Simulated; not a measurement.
# Quasiparticle gap of TeMoS (2H monolayer (Janus))

How far does one-shot GW move the PBE gap of TeMoS (2H monolayer (Janus))?

Program: an electronic-structure code. Level of theory: PBE, then G0W0 on it, plane waves, PAW. Results are calculated unless marked as measured.

Report form: the programs' logs are mostly left out.

In doubt: masses and optical values from hybrid runs of this build are listed as unsure (in some of the runs), which bears on the screening that GW takes from such a start.

## (1) Starting point

The cell holds 3 atoms: 1 Mo, 1 S and 1 Te. Its edges and angles: a = 3.367 Å, b = 3.367 Å, c = 30.000 Å, α = 90.0°, β = 90.0°, γ = 120.0°. Vacuum lies along c.

The structure was relaxed with PBE. The runs that relaxed it are not among those shown. Spin-orbit coupling is left out unless a step names it. The default PAW set here is soft_2. Its files were made with PBE. The Coulomb interaction is cut off across the vacuum.

## (2) Bands along the symmetry lines

Levels along a band path and on the mesh show where this functional puts the band edges.

This step: DFT, PBE, plane waves, PAW.

input.yaml

```yaml
crystal:
  lattice:
    - [3.3671754282, 0.0, 0.0]
    - [-1.6835877141, 2.9160594598, 0.0]
    - [0.0, 0.0, 30.0]
  atoms:
    - { symbol: Mo, position: [0.3333333333, 0.6666666667, 0.5072013274] }
    - { symbol: S, position: [0.6666666667, 0.3333333333, 0.5562519844] }
    - { symbol: Te, position: [0.6666666667, 0.3333333333, 0.4437480156] }
  periodic: [true, true, false]
kpoints:
  mp_grid: { grid: [6, 6, 1] }
  band_path:
    path:
      - [0, 0, 0]
      - [0.5, 0, 0]
      - [0.3333333333333, 0.3333333333333, 0]
      - [0, 0, 0]
    npoints: 10
hamiltonian:
  xc: pbe
scf:
  occupations: { method: fermi_dirac, width: 0.02 }
  n_extra_bands: 5
output:
  eigenvalues: true
  write_density: true
  write_potential: true
  elf: true
  volumetric_format: npy
```

Run with:

```sh
> dft run input.yaml --threads 3 --pin off --max-ram 92160MiB --backend cuda --events-out ev --progress --plain --runs-dir out --devices 1 --max-vram 13GiB
```

Run time: 10 s. Hardware: 1 × NVIDIA H100 80GB HBM3 (shared by 6 runs) with 3 threads of AMD EPYC 7R13 (Zen 3), shared host; peak memory 1 GiB.

Numbers from this step:

- filled bands: 18
- gap: 0.9996 eV
- valence top at: Γ
- conduction bottom at: K
- least direct gap: 1.401 eV
- cell height: 30.00 Å
- thickness between outer atoms: 3.375 Å
- ionisation potential (top face): 5.848 eV
- electron affinity (top face): 4.848 eV

Over mesh and path the gap is 1.000 eV, from k = Γ to k = (0.333, 0.333, 0.000). The least direct gap found is 1.401 eV, at k = (0.333, 0.333, 0.000). The program's warnings for this run: xc potential rough in thin density.

The electronic bands at the labelled points (eV, zero at the top of the highest nominally filled band):

```
  point  band 15  band 16  band 17  band 18  band 19  band 20  band 21  band 22
      Γ    -2.54    -1.06    -1.06     0.00     2.44     2.44     3.48     3.48
halfway    -2.74    -1.86    -1.23    -0.67     1.31     2.05     2.53     3.41
      M    -3.10    -2.08    -0.80    -0.71     1.53     1.68     3.04     3.66
halfway    -3.22    -2.46    -2.02    -0.44     1.31     2.04     2.72     3.42
      K    -3.49    -3.17    -2.12    -0.40     1.00     2.08     2.73     4.02
halfway    -3.07    -1.86    -1.63    -0.54     1.12     1.80     2.33     3.43
      Γ    -2.54    -1.06    -1.06     0.00     2.44     2.44     3.48     3.48
```

Valence density in the ca plane at fractional y = 0.333, with atoms of S and Te within 0.2 Å of it. It is the smooth field of the valence electrons, not physical close to the nuclei.

Ten steps, logarithmic in the rise over the least value, from '0' (0 e/Å³) to '9' (15 e/Å³), each cell a mean:
```
00000000000113444322223333210000000000000000
00000000000124787422123444421000000000000000
00000000000136998532124423431000000000000000
00000000000135898532123434421000000000000000
00000000000123565322223444320000000000000000
00000000000012333222222332210000000000000000
00000000000001122222332211000000000000000000
00000000000001111122332111000000000000000000
00000000000011222222222221100000000000000000
```
Columns run along c (16.0 Å, from fractional 0.27 to 0.80 of the cell), rows up along a (3.4 Å). Atoms in or near the plane, at fractional coordinates: S at (0.56, 0.67), Te at (0.44, 0.67).

Electrostatic potential energy in the ca plane at fractional y = 0.333, with atoms of S and Te within 0.2 Å of it. With pseudopotentials it is smooth inside the atoms' cores, unlike the true potential.

Values in eV, 5 rows by 16 columns, each cell a mean:
```
 -1  -1  -1  -1  -9 -15 -14  -6 -18 -16   0   1   1   1   1   1
 -1  -1  -1  -1 -13   0 -14  -5 -27 -26  -1   1   1   1   1   1
 -1  -1  -1  -1 -10 -14 -15  -6 -19 -17   0   1   1   1   1   1
 -1  -1  -1  -1  -3  -8  -7 -15  -6  -2   0   1   1   1   1   1
 -1  -1  -1  -1  -3  -7  -7 -15  -6  -2   0   1   1   1   1   1
```
Columns run along c (16.0 Å, from fractional 0.27 to 0.80 of the cell; values clipped at the 3rd and 97th percentile), rows up along a (3.4 Å). Atoms in or near the plane, at fractional coordinates: S at (0.56, 0.67), Te at (0.44, 0.67).

## (3) One-shot GW

G0W0 replaces the xc potential by a self-energy built once from the orbitals of the start. Levels are corrected in the window of bands that the input names, at points of the mesh.

This step: G0W0 on PBE, plane waves, PAW.

input.yaml, the sections that differ from step 2:

```yaml
kpoints:
  mp_grid: { grid: [9, 9, 1] }
scf:
  occupations: { method: fixed }
  convergence: { dr2_threshold: 1.0e-10 }
gw:
  n_empty_bands: 771
  ecut_chi: 110.0
  qp_bands: [v2, c2]
  qp_kpoints: band_edges
  screening: { model: contour_deformation }
# crystal, hamiltonian: as in step 2
# output: removed
```

Run time: 5.1 min. Hardware: 1 × NVIDIA H100 80GB HBM3 (shared by 6 runs) with 3 threads; peak memory 3.4 GiB.

This step gave:

* bands summed: 789
* plane waves in the screening matrix: 741
* q-points in the mesh: 81
* G0W0 gap over the corrected points: 1.718 eV
* k of the valence top: 0, 0, 0
* k of the conduction bottom: 0.3333, 0.3333, 0
* starting gap on the mesh: 0.9997 eV
* Z at the valence top: 0.6963
* Z at the conduction bottom: 0.6891
* least direct G0W0 gap over the corrected points: 2.007 eV

Over all 12 irreducible mesh points the G0W0 gap is 1.718 eV, from k = Γ to k = (0.333, 0.333, 0.000). The PBE gap of this run on the mesh is 1.000 eV. The two states that bound the G0W0 gap lie that far apart at the start, so the correction of the gap is 1.718 − 1.000 = +0.718 eV. The start of this run differs from the step before in mesh (6×6×1 and 9×9×1).

Labels follow the order of the start: v1 is the top filled band, c1 the lowest empty one; levels that stay degenerate share a row, the window can cut a multiplet, doubted levels are not marked in this list, bands outside the window were not corrected, and the list may be a part of the corrected levels. The levels before and after the correction (eV, zero at the valence-band top of each column):

```
           conduction bottom  valence top
Kohn-Sham               1.00         0.00
     G0W0               1.72         0.00
```

```
                        level  occupation  energy (eV)
Kohn-Sham                Γ v2           2       -1.062
Kohn-Sham                Γ v1           2        0.000
Kohn-Sham             Γ c1-c2           0        2.444
Kohn-Sham  (0.333 0.333 0) v2           2       -2.117
Kohn-Sham  (0.333 0.333 0) v1           2       -0.402
Kohn-Sham  (0.333 0.333 0) c1           0        1.000
Kohn-Sham  (0.333 0.333 0) c2           0        2.076
     G0W0                Γ v2           2       -0.954
     G0W0                Γ v1           2        0.000
     G0W0             Γ c1-c2           0        3.087
     G0W0  (0.333 0.333 0) v2           2       -2.294
     G0W0  (0.333 0.333 0) v1           2       -0.289
     G0W0  (0.333 0.333 0) c1           0        1.718
     G0W0  (0.333 0.333 0) c2           0        2.755
```

The parts of the quasiparticle energy for the two states that bound the G0W0 gap, in eV on the run's own scale (QP = start + Σx + Σc − Vxc, with Σc at the quasiparticle energy):

```
             edge                      k  band   start       Σx      Σc      Vxc      Z      QP
      valence top                      Γ    18  −5.111  −18.000   0.635  −17.163  0.696  −5.312
conduction bottom  (0.333, 0.333, 0.000)    19  −4.112  −15.707  −3.743  −19.968  0.689  −3.594
```

## (4) Spin-orbit coupling in PBE

This run has two-component orbitals with spin-orbit coupling.

This step: DFT, PBE with spin-orbit coupling, plane waves, PAW.

input.yaml, the sections that differ from step 3:

```yaml
kpoints:
  mp_grid: { grid: [9, 9, 1] }
  band_path:
    path:
      - [0, 0, 0]
      - [0.5, 0, 0]
      - [0.3333333333333, 0.3333333333333, 0]
      - [0, 0, 0]
    npoints: 10
scf:
  occupations: { method: fermi_dirac, width: 0.02 }
  n_extra_bands: 10
magnetization:
  noncollinear: true
  spin_orbit: true
output:
  eigenvalues: true
  write_density: true
  write_potential: true
  elf: true
  volumetric_format: npy
# crystal, hamiltonian: as in step 3
# gw: removed
```

Wall time 18 s (1 × NVIDIA H100 80GB HBM3 (shared by 6 runs) with 3 threads); peak memory 1.4 GiB; 33 s of CPU time.

Numbers from this step:

```yaml
filled_bands: 36
gap: 0.9814 eV
valence_top_at: k = (0.050, 0.000, 0.000)
conduction_bottom_at: K
least_direct_gap: 1.289 eV
cell_height: 30.00 Å
thickness_between_outer_atoms: 3.375 Å
ionisation_potential_top_face: 5.843 eV
electron_affinity_top_face: 4.861 eV
```

Over mesh and path the gap is 0.981 eV, from k = (0.050, 0.000, 0.000) to k = (0.333, 0.333, 0.000). The least direct gap found is 1.289 eV, at k = (0.333, 0.333, 0.000). PBE+SOC against PBE: 0.981 − 1.000 = −0.019 eV. The runs also differ in mesh (6×6×1 and 9×9×1), and the valence top lies at another k point, so how much of this comes from spin-orbit coupling alone is not known. The program's warnings for this run: xc potential rough in thin density.

## (5) The runs together

Each gap is the least one over the points named; times are wall times on shared hosts, not benchmarks. A G0W0 time includes the run's own self-consistent start. Rows marked * are further runs, not shown as steps, whose inputs differ from the G0W0 step on the same start in the columns given; solver thresholds can differ too.

```
    level   mesh       files, cutoff  bands summed, screening                          points  gap (eV)            valence top      conduction bottom  least direct gap (eV)     time
      PBE  6×6×1  soft_2 PAW, 420 eV                        -                   mesh and path     1.000                      Γ  (0.333, 0.333, 0.000)                  1.401     10 s
  PBE+SOC  9×9×1  soft_2 PAW, 420 eV                        -                   mesh and path     0.981  (0.050, 0.000, 0.000)  (0.333, 0.333, 0.000)                  1.289     18 s
G0W0@PBE*  9×9×1  soft_2 PAW, 420 eV               144, 33 eV  all 12 irreducible mesh points     1.749                      Γ  (0.333, 0.333, 0.000)                  2.011     33 s
G0W0@PBE*  9×9×1  soft_2 PAW, 420 eV               376, 66 eV  all 12 irreducible mesh points     1.712                      Γ  (0.333, 0.333, 0.000)                  2.005     71 s
 G0W0@PBE  9×9×1  soft_2 PAW, 420 eV              789, 110 eV  all 12 irreducible mesh points     1.718                      Γ  (0.333, 0.333, 0.000)                  2.007  5.1 min
G0W0@PBE*  3×3×1  soft_2 PAW, 420 eV               376, 66 eV   all 3 irreducible mesh points     1.612                      Γ  (0.333, 0.333, 0.000)                  1.871     18 s
G0W0@PBE*  6×6×1  soft_2 PAW, 420 eV               376, 66 eV   all 7 irreducible mesh points     1.701                      Γ  (0.333, 0.333, 0.000)                  1.998     42 s
```

## (6) Summary of results

```json
{
  "PBE gap over mesh and path": "1.000 eV, from k = Γ to k = (0.333, 0.333, 0.000)",
  "G0W0@PBE gap over all 12 irreducible mesh points": "1.718 eV, from k = Γ to k = (0.333, 0.333, 0.000)",
  "PBE+SOC gap over mesh and path": "0.981 eV",
  "GW settings": "9×9×1 mesh, 771 empty bands, screening to 110 eV",
  "known limits": "finite bands, screening cutoff and k mesh; no spin-orbit coupling in G0W0; screening cutoff under 40 eV in some runs; crude mesh"
}
```

What this shows: Over all 12 irreducible mesh points the G0W0 gap is 1.718 eV, from k = Γ to k = (0.333, 0.333, 0.000). The PBE gap of this run on the mesh is 1.000 eV. The two states that bound the G0W0 gap lie that far apart at the start, so the correction of the gap is 1.718 − 1.000 = +0.718 eV. The valence state moves by −5.312 − (−5.111) = −0.201 eV and the conduction state by −3.594 − (−4.112) = +0.518 eV, on the run's own scale; with 144 bands the edge states move by +0.354 and +1.103 eV, so the split between the edges depends on the bands and cutoff. Both edges that PBE shows over mesh and path lie at k points where levels were corrected. Levels at other points were not corrected, so a lower G0W0 gap elsewhere in the zone is not ruled out. From 144 bands and 33 eV to 789 bands and 110 eV the gap moves by 1.718 − 1.749 = −0.031 eV (rung by rung 1.749, 1.712, 1.718 eV); bands and screening cutoff rise together, so their parts are not told apart. The gap turns back along the series (1.749, 1.712, 1.718 eV), so no line is drawn and the limit is not known. With the 3×3×1 mesh in place of the 9×9×1 mesh and all else as in the G0W0@PBE row with 376 bands, the gap differs by 1.612 − 1.712 = −0.100 eV, and that of the start by 1.031 − 1.000 = +0.031 eV. With the 6×6×1 mesh in place of the 9×9×1 mesh and all else as in the G0W0@PBE row with 376 bands, the gap differs by 1.701 − 1.712 = −0.011 eV, and that of the start by 1.000 − 1.000 = +0.000 eV. G0W0 on other starts in this series, not shown as steps and not all at these settings: 1.887 eV on HSE06 (9×9×1, soft_2 PAW, 376 bands, 66 eV). PBE+SOC against PBE: 0.981 − 1.000 = −0.019 eV. The runs also differ in mesh (6×6×1 and 9×9×1), and the valence top lies at another k point, so how much of this comes from spin-orbit coupling alone is not known. What spin-orbit coupling does to the G0W0 levels was not computed, so no sum with the G0W0 gap is formed. The G0W0 runs are scalar-relativistic. G0W0 is shown with one set of atomic data (soft_2 PAW), so the error from the files is not known here. A screening cutoff under 40 eV is crude: G0W0@PBE with 144 bands at 33 eV. The 3×3×1 mesh is crude for this cell: the images of its supercell lie only 10 Å apart.

[Paths, hosts, dates, memory and timing lines, banners, echoed tables and standing remarks are left out of the program output.]

[Logs are printed without paths, hosts, clocks, repeated set-up lines and the standing remarks that a program may print on its own settings, such as how far it seeks lower states.]

[Runs of the session that timed out or met a known fault of the program may be left out.]

[Cells called generated may have been cut or substituted from an entry of the Crystallography Open Database or the Materials Project.]

[Hosts, paths, dates, database ids (printed as entryN), source tags and the programs' standing remarks are cut or masked in the printed files.]
